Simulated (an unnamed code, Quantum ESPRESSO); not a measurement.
# Ballistic transmission: 5 layers of MgO(001) between Pt(100) leads, part 2 of 4

How well does the junction conduct in the ballistic limit? It is: 5 layers of MgO(001) between Pt(100) leads.

Quantum ESPRESSO 7.5; plane-wave DFT, PBE, GBRV ultrasoft pseudopotentials; cross-check by the unnamed code with PAW datasets.

So far. Step 2 (Ground state): The run needed 41 iterations to bring the estimated error under 1e-07 Ry; the largest force on any atom, held or free, is 1.95 eV/Å.

**3. Transmission with pwcond.x**

Level of this step: transmission by pwcond, lead and junction from one cell; plane-wave DFT, PBE, GBRV ultrasoft pseudopotentials (Quantum ESPRESSO).

prefixt takes both regions from one run: the lead from 0 to bdl, the scattering region from bdl to bds (units of alat). ikind = 1 puts the same lead on both sides. The program's T_tot counts both spins in a run without spin; the tables below give T per spin.

Input file cond.in:

```
&inputcond
  outdir = './out'
  prefixt = 'scf'
  tran_file = 'cond.dat'
  bdl = 2.8284271247
  bds = 16.0158795376
  ikind = 1
  ewind = 4.0
  epsproj = 1e-05
  nz1 = 7
  energy0 = 0.4
  denergy = -0.4
/
21
  0.00000000 0.00000000 0.01000000
  0.00000000 0.10000000 0.04000000
  0.00000000 0.20000000 0.04000000
  0.00000000 0.30000000 0.04000000
  0.00000000 0.40000000 0.04000000
  0.00000000 0.50000000 0.02000000
  0.10000000 0.10000000 0.04000000
  0.10000000 0.20000000 0.08000000
  0.10000000 0.30000000 0.08000000
  0.10000000 0.40000000 0.08000000
  0.10000000 0.50000000 0.04000000
  0.20000000 0.20000000 0.04000000
  0.20000000 0.30000000 0.08000000
  0.20000000 0.40000000 0.08000000
  0.20000000 0.50000000 0.04000000
  0.30000000 0.30000000 0.04000000
  0.30000000 0.40000000 0.08000000
  0.30000000 0.50000000 0.04000000
  0.40000000 0.40000000 0.04000000
  0.40000000 0.50000000 0.04000000
  0.50000000 0.50000000 0.01000000
3
```

Run with:

```console
$ OMP_NUM_THREADS=1 mpirun -n 4 pwcond.x -in cond.in > cond.out
```

The program printed:

```text
[banner, memory and clock lines left out]
Program PWCOND v.7.5 starts

          URL

     ./out/scf.save/

     IMPORTANT: XC functional enforced from input :
     Exchange-correlation= PBE
                           (   1   4   3   4   0   0   0)
     Any further DFT definition will be discarded
     Please, verify this is what you really want

     negative rho (up, down):  3.085E+00 0.000E+00
     Reading collected, re-writing distributed wavefunctions

===== INPUT FILE containing all the regions =====

     GEOMETRY:

     lattice parameter (alat)  =       5.3049  a.u.
     the volume                =    2390.9689 (a.u.)^3
     the cross section         =      28.1416 (a.u.)^2
     l of the unit cell        =      16.0159 (alat)
     number of atoms/cell      =           27
     number of atomic types    =            3

     crystal axes: (cart. coord. in units of alat)
               a(1) = (  1.0000  0.0000  0.0000 )
               a(2) = (  0.0000  1.0000  0.0000 )
               a(3) = (  0.0000  0.0000 16.0159 )

   Cartesian axes

     site n.     atom                  positions (alat units)
          1        Pt     tau(  1)=(  0.0000  0.0000 16.0159  )
          2        Pt     tau(  2)=(  0.5000  0.5000  0.7071  )
          3        Pt     tau(  3)=(  0.0000  0.0000  1.4142  )
          4        Pt     tau(  4)=(  0.5000  0.5000  2.1213  )
          5        Pt     tau(  5)=(  0.0000  0.0000  2.8284  )
          6        Pt     tau(  6)=(  0.5000  0.5000  3.5355  )
          7        Pt     tau(  7)=(  0.0000  0.0000  4.2426  )
          8        Pt     tau(  8)=(  0.5000  0.5000  4.9497  )
          9        O      tau(  9)=(  0.5000  0.5000  5.7334  )
         10        Mg     tau( 10)=(  0.0000  0.0000  5.7334  )
         11        O      tau( 11)=(  0.0000  0.0000  6.5171  )
         12        Mg     tau( 12)=(  0.5000  0.5000  6.5171  )
         13        O      tau( 13)=(  0.5000  0.5000  7.3008  )
         14        Mg     tau( 14)=(  0.0000  0.0000  7.3008  )
         15        O      tau( 15)=(  0.0000  0.0000  8.0845  )
         16        Mg     tau( 16)=(  0.5000  0.5000  8.0845  )
         17        O      tau( 17)=(  0.5000  0.5000  8.8682  )
         18        Mg     tau( 18)=(  0.0000  0.0000  8.8682  )
         19        Pt     tau( 19)=(  0.5000  0.5000  9.6519  )
         20        Pt     tau( 20)=(  0.0000  0.0000 10.3590  )
         21        Pt     tau( 21)=(  0.5000  0.5000 11.0661  )
         22        Pt     tau( 22)=(  0.0000  0.0000 11.7732  )
         23        Pt     tau( 23)=(  0.5000  0.5000 12.4803  )
         24        Pt     tau( 24)=(  0.0000  0.0000 13.1875  )
         25        Pt     tau( 25)=(  0.5000  0.5000 13.8946  )
         26        Pt     tau( 26)=(  0.0000  0.0000 14.6017  )
         27        Pt     tau( 27)=(  0.5000  0.5000 15.3088  )

     nr1s                      =           24
     nr2s                      =           24
     nr3s                      =          360
     nr1sx                     =           24
     nr2sx                     =           24
     nr3sx                     =          360
     nr1                       =           24
     nr2                       =           24
     nr3                       =          384
     nr1x                      =           24
     nr2x                      =           24
     nr3x                      =          384

 _______________________________
  Radii of nonlocal spheres:

     type       ibeta     ang. mom.          radius (alat units)
       Pt         1         0                    0.4683
       Pt         2         0                    0.4683
       Pt         3         1                    0.4683
       Pt         4         1                    0.4683
       Pt         5         2                    0.4683
       Pt         6         2                    0.4683
       O          1         0                    0.2362
       O          2         0                    0.2362
       O          3         1                    0.2362
       O          4         1                    0.2362
       O          5         2                    0.2362
       Mg         1         0                    0.2855
       Mg         2         0                    0.2855
       Mg         3         0                    0.2855
       Mg         4         1                    0.2855
       Mg         5         1                    0.2855
       Mg         6         2                    0.2855
       Mg         7         2                    0.2855
----- General information -----

--- T calc. with identical leads (ikind=1) ---

     nrx                       =           24
     nry                       =           24
     nz1                       =            7

     energy0               =         4.0E-01
     denergy               =        -4.0E-01
     nenergy               =          3
     ecut2d                =         4.0E+01
     ewind                 =         4.0E+00
     epsproj               =         1.0E-05

     number of k_|| points=   21
                       cryst. coord.
        k(    1) = (   0.0000000   0.0000000), wk =   0.0100000
        k(    2) = (   0.0000000   0.1000000), wk =   0.0400000
        k(    3) = (   0.0000000   0.2000000), wk =   0.0400000
        k(    4) = (   0.0000000   0.3000000), wk =   0.0400000
        k(    5) = (   0.0000000   0.4000000), wk =   0.0400000
        k(    6) = (   0.0000000   0.5000000), wk =   0.0200000
        k(    7) = (   0.1000000   0.1000000), wk =   0.0400000
        k(    8) = (   0.1000000   0.2000000), wk =   0.0800000
        k(    9) = (   0.1000000   0.3000000), wk =   0.0800000
        k(   10) = (   0.1000000   0.4000000), wk =   0.0800000
        k(   11) = (   0.1000000   0.5000000), wk =   0.0400000
        k(   12) = (   0.2000000   0.2000000), wk =   0.0400000
        k(   13) = (   0.2000000   0.3000000), wk =   0.0800000
        k(   14) = (   0.2000000   0.4000000), wk =   0.0800000
        k(   15) = (   0.2000000   0.5000000), wk =   0.0400000
        k(   16) = (   0.3000000   0.3000000), wk =   0.0400000
        k(   17) = (   0.3000000   0.4000000), wk =   0.0800000
        k(   18) = (   0.3000000   0.5000000), wk =   0.0400000
        k(   19) = (   0.4000000   0.4000000), wk =   0.0400000
        k(   20) = (   0.4000000   0.5000000), wk =   0.0400000
        k(   21) = (   0.5000000   0.5000000), wk =   0.0100000
----- Information about left/right lead -----

     nocros                   =           18
     noins                    =           54
     norb                     =           90
     norbf                    =          412
     nrz                      =           64

[...]
409        1       6        2        2   taunew( 409)=(  0.0000  0.0000 13.1875)
      410        1       6        2        3   taunew( 410)=(  0.0000  0.0000 13.1875)
      411        1       6        2        4   taunew( 411)=(  0.0000  0.0000 13.1875)
      412        1       6        2        5   taunew( 412)=(  0.0000  0.0000 13.1875)
 ngper, shell number =           89          15
 ngper, n2d =           89          71
---  E-Ef =    0.4000000  k =    0.0000000   0.0000000
---  ie =          1  ik =          1
 Nchannels of the left tip =            3
 Right moving states:
   k1(2pi/a)   k2(2pi/a)   E-Ef (eV)
  -0.1080212  -0.0000012   0.4000000
  -0.1080212  -0.0000012   0.4000000
  -0.3164408  -0.0000015   0.4000000
 Left moving states:
   k1(2pi/a)   k2(2pi/a)   E-Ef (eV)
   0.1080211  -0.0000012   0.4000000
   0.1080211  -0.0000012   0.4000000
   0.3164406  -0.0000015   0.4000000

 to transmit
 Band j to band i transmissions and reflections:
    j         i     |T_ij|^2    |R_ij|^2

    1 -->     1     0.00000     0.17250
    1 -->     2     0.00000     0.82750
    1 -->     3     0.00000     0.00000
   Total T_j, R_j =    0.00000  1.00000

    2 -->     1     0.00000     0.82750
    2 -->     2     0.00000     0.17250
    2 -->     3     0.00000     0.00000
   Total T_j, R_j =    0.00000  1.00000

    3 -->     1     0.00000     0.00000
    3 -->     2     0.00000     0.00000
    3 -->     3     0.01452     0.98548
   Total T_j, R_j =    0.01452  0.98548

E-Ef(ev), T(x2 spins) =    0.4000000   0.0290480
---  E-Ef =    0.0000000  k =    0.0000000   0.0000000
---  ie =          2  ik =          1
 Nchannels of the left tip =            4
 Right moving states:
   k1(2pi/a)   k2(2pi/a)   E-Ef (eV)
  -0.0645049  -0.0000022   0.0000000
  -0.3388362  -0.0000012   0.0000000
  -0.3388362  -0.0000012   0.0000000
  -0.3713998  -0.0000016   0.0000000
 Left moving states:
   k1(2pi/a)   k2(2pi/a)   E-Ef (eV)
   0.0645049  -0.0000022   0.0000000
   0.3388362  -0.0000012   0.0000000
   0.3388362  -0.0000012   0.0000000
   0.3713996  -0.0000016   0.0000000

 to transmit
 Band j to band i transmissions and reflections:
    j         i     |T_ij|^2    |R_ij|^2

    1 -->     1     0.00000     1.00000
    1 -->     2     0.00000     0.00000
    1 -->     3     0.00000     0.00000
    1 -->     4     0.00000     0.00000
   Total T_j, R_j =    0.00000  1.00000

    2 -->     1     0.00000     0.00000
    2 -->     2     0.00000     0.28901
    2 -->     3     0.00000     0.71099
    2 -->     4     0.00000     0.00000
   Total T_j, R_j =    0.00000  1.00000

    3 -->     1     0.00000     0.00000
    3 -->     2     0.00000     0.71099
    3 -->     3     0.00000     0.28901
    3 -->     4     0.00000     0.00000
   Total T_j, R_j =    0.00000  1.00000

    4 -->     1     0.00000     0.00000
    4 -->     2     0.00000     0.00000
    4 -->     3     0.00000     0.00000
    4 -->     4     0.00761     0.99239
   Total T_j, R_j =    0.00761  0.99239

E-Ef(ev), T(x2 spins) =    0.0000000   0.0152280
---  E-Ef =   -0.4000000  k =    0.0000000   0.0000000
---  ie =          3  ik =          1
 Nchannels of the left tip =            4
 Right moving states:
   k1(2pi/a)   k2(2pi/a)   E-Ef (eV)
   0.3484215  -0.0000022  -0.4000000
  -0.4260277  -0.0000017  -0.4000000
  -0.4854476  -0.0000011  -0.4000000
  -0.4854476  -0.0000011  -0.4000000
 Left moving states:
   k1(2pi/a)   k2(2pi/a)   E-Ef (eV)
  -0.3484215  -0.0000022  -0.4000000
   0.4260275  -0.0000017  -0.4000000
   0.4854527  -0.0000011  -0.4000000
   0.4854527  -0.0000011  -0.4000000

 to transmit
 Band j to band i transmissions and reflections:
    j         i     |T_ij|^2    |R_ij|^2

    1 -->     1     0.00000     1.00000
    1 -->     2     0.00000     0.00000
    1 -->     3     0.00000     0.00000
    1 -->     4     0.00000     0.00000
   Total T_j, R_j =    0.00000  1.00000

    2 -->     1     0.00000     0.00000
    2 -->     2     0.00472     0.99528
    2 -->     3     0.00000     0.00000
    2 -->     4     0.00000     0.00000
   Total T_j, R_j =    0.00472  0.99528

    3 -->     1     0.00000     0.00000
    3 -->     2     0.00000     0.00000
    3 -->     3     0.00000     0.00135
    3 -->     4     0.00000     0.99865
   Total T_j, R_j =    0.00000  1.00000

    4 -->     1     0.00000     0.00000
    4 -->     2     0.00000     0.00000
    4 -->     3     0.00000     0.99865
    4 -->     4     0.00000     0.00135
   Total T_j, R_j =    0.00000  1.00000

E-Ef(ev), T(x2 spins) =   -0.4000000   0.0094392
 ngper, shell number =           91          47
 ngper, n2d =           91          70
[... further energies and points left out ...]
---  E-Ef =    0.4000000  k =    0.5000000   0.5000000
---  ie =          1  ik =         21
 Nchannels of the left tip =            2
 Right moving states:
   k1(2pi/a)   k2(2pi/a)   E-Ef (eV)
  -0.0410166  -0.0000014   0.4000000
  -0.0410166  -0.0000014   0.4000000
 Left moving states:
   k1(2pi/a)   k2(2pi/a)   E-Ef (eV)
   0.0410165  -0.0000014   0.4000000
   0.0410165  -0.0000014   0.4000000

 to transmit
 Band j to band i transmissions and reflections:
    j         i     |T_ij|^2    |R_ij|^2

    1 -->     1     0.00000     1.00000
    1 -->     2     0.00000     0.00000
   Total T_j, R_j =    0.00000  1.00000

    2 -->     1     0.00000     0.00000
    2 -->     2     0.00000     1.00000
   Total T_j, R_j =    0.00000  1.00000

E-Ef(ev), T(x2 spins) =    0.4000000   0.0000013
---  E-Ef =    0.0000000  k =    0.5000000   0.5000000
---  ie =          2  ik =         21
 Nchannels of the left tip =            2
 Right moving states:
   k1(2pi/a)   k2(2pi/a)   E-Ef (eV)
  -0.1405101  -0.0000013   0.0000000
  -0.1405101  -0.0000013   0.0000000
 Left moving states:
   k1(2pi/a)   k2(2pi/a)   E-Ef (eV)
   0.1405100  -0.0000013   0.0000000
   0.1405100  -0.0000013   0.0000000

 to transmit
 Band j to band i transmissions and reflections:
    j         i     |T_ij|^2    |R_ij|^2

    1 -->     1     0.00000     0.99931
    1 -->     2     0.00000     0.00069
   Total T_j, R_j =    0.00000  1.00000

    2 -->     1     0.00000     0.00069
    2 -->     2     0.00000     0.99931
   Total T_j, R_j =    0.00000  1.00000

E-Ef(ev), T(x2 spins) =    0.0000000   0.0000074
---  E-Ef =   -0.4000000  k =    0.5000000   0.5000000
---  ie =          3  ik =         21
 Nchannels of the left tip =            4
 Right moving states:
   k1(2pi/a)   k2(2pi/a)   E-Ef (eV)
  -0.2151537  -0.0000013  -0.4000000
  -0.2151537  -0.0000013  -0.4000000
  -0.3424911  -0.0000042  -0.4000000
  -0.3427331  -0.0000009  -0.4000000
 Left moving states:
   k1(2pi/a)   k2(2pi/a)   E-Ef (eV)
   0.2151537  -0.0000013  -0.4000000
   0.2151537  -0.0000013  -0.4000000
   0.3424912  -0.0000042  -0.4000000
   0.3427331  -0.0000009  -0.4000000

 to transmit
 Band j to band i transmissions and reflections:
    j         i     |T_ij|^2    |R_ij|^2

    1 -->     1     0.00000     0.88135
    1 -->     2     0.00000     0.11865
    1 -->     3     0.00000     0.00000
    1 -->     4     0.00000     0.00000
   Total T_j, R_j =    0.00000  1.00000

    2 -->     1     0.00000     0.11865
    2 -->     2     0.00000     0.88135
    2 -->     3     0.00000     0.00000
    2 -->     4     0.00000     0.00000
   Total T_j, R_j =    0.00000  1.00000

    3 -->     1     0.00000     0.00000
    3 -->     2     0.00000     0.00000
    3 -->     3     0.00000     1.00000
    3 -->     4     0.00000     0.00000
   Total T_j, R_j =    0.00000  1.00000

    4 -->     1     0.00000     0.00000
    4 -->     2     0.00000     0.00000
    4 -->     3     0.00000     0.00000
    4 -->     4     0.00000     1.00000
   Total T_j, R_j =    0.00000  1.00000

E-Ef(ev), T(x2 spins) =   -0.4000000   0.0000145
   T_tot     0.40000      0.10616E-02
   T_tot     0.00000      0.42027E-03
   T_tot    -0.40000      0.14374E-03

Note: The following floating-point exceptions are signalling: IEEE_UNDERFLOW_FLAG
Note: The following floating-point exceptions are signalling: IEEE_UNDERFLOW_FLAG
Note: The following floating-point exceptions are signalling: IEEE_UNDERFLOW_FLAG
Note: The following floating-point exceptions are signalling: IEEE_UNDERFLOW_FLAG
```

This step gave:

```
lead channels at the Fermi level, one spin : 1.980
transmission at the Fermi level, one spin  : 2.10e-4
conductance                                : 2.10e-4 G₀
```

Per spin; mean over the k mesh across the current. Table of open channels, zone mean by energy, zero at the Fermi level:

| energy (eV) | open channels, zone mean |
| --- | --- |
| -0.400 | 2.4 |
| 0.000 | 1.98 |
| 0.400 | 1.05 |

Per spin; mean over the k mesh across the current. The transmission, zone mean by energy, zero at the Fermi level:

| energy (eV) | transmission, zone mean |
| --- | --- |
| -0.400 | 7.2e-5 |
| 0.000 | 2.1e-4 |
| 0.400 | 5.3e-4 |

At 0.000 eV; k in fractions of b1, b2. Transmission by k point:

| k1 | k2 | weight | t | channels |
| --- | --- | --- | --- | --- |
| 0 | 0 | 0.01 | 0.007614 | 4 |
| 0 | 0.1 | 0.04 | 0.002469 | 2 |
| 0 | 0.2 | 0.04 | 1.33e-5 | 2 |
| 0 | 0.3 | 0.04 | 2.39e-5 | 3 |
| 0 | 0.4 | 0.04 | 1.10e-5 | 4 |
| 0 | 0.5 | 0.02 | 0 | 2 |
| 0.1 | 0.1 | 0.04 | 7.18e-4 | 2 |
| 0.1 | 0.2 | 0.08 | 5.75e-6 | 2 |
| 0.1 | 0.3 | 0.08 | 7.05e-6 | 1 |
| 0.1 | 0.4 | 0.08 | 2.15e-6 | 2 |
| 0.1 | 0.5 | 0.04 | 8.65e-6 | 4 |
| 0.2 | 0.2 | 0.04 | 3.00e-7 | 2 |
| 0.2 | 0.3 | 0.08 | 5.00e-7 | 2 |
| 0.2 | 0.4 | 0.08 | 0 | 0 |
| 0.2 | 0.5 | 0.04 | 3.00e-7 | 4 |
| 0.3 | 0.3 | 0.04 | 3.00e-7 | 2 |
| 0.3 | 0.4 | 0.08 | 3.52e-5 | 1 |
| 0.3 | 0.5 | 0.04 | 2.00e-6 | 4 |
| 0.4 | 0.4 | 0.04 | 8.00e-7 | 2 |
| 0.4 | 0.5 | 0.04 | 0 | 0 |
| 0.5 | 0.5 | 0.01 | 3.70e-6 | 2 |

The run is unpolarised; a magnetic state was not tried, may lie lower and would change T.

At no point does T exceed the number of channels.

(Part 2 of 4 ends here.)

[Logs are printed without paths, hosts, clocks, repeated set-up lines and the standing remarks that a program may print on its own settings, such as how far it seeks lower states.]

[Hosts, paths, dates, database ids (printed as entryN), source tags and the programs' standing remarks are cut or masked in the printed files.]

[Maps of the electrostatic potential energy from the unnamed code leave out the sawtooth potential of an applied field or a dipole correction, so their vacuum need not be flat; planar profiles and work functions include it.]
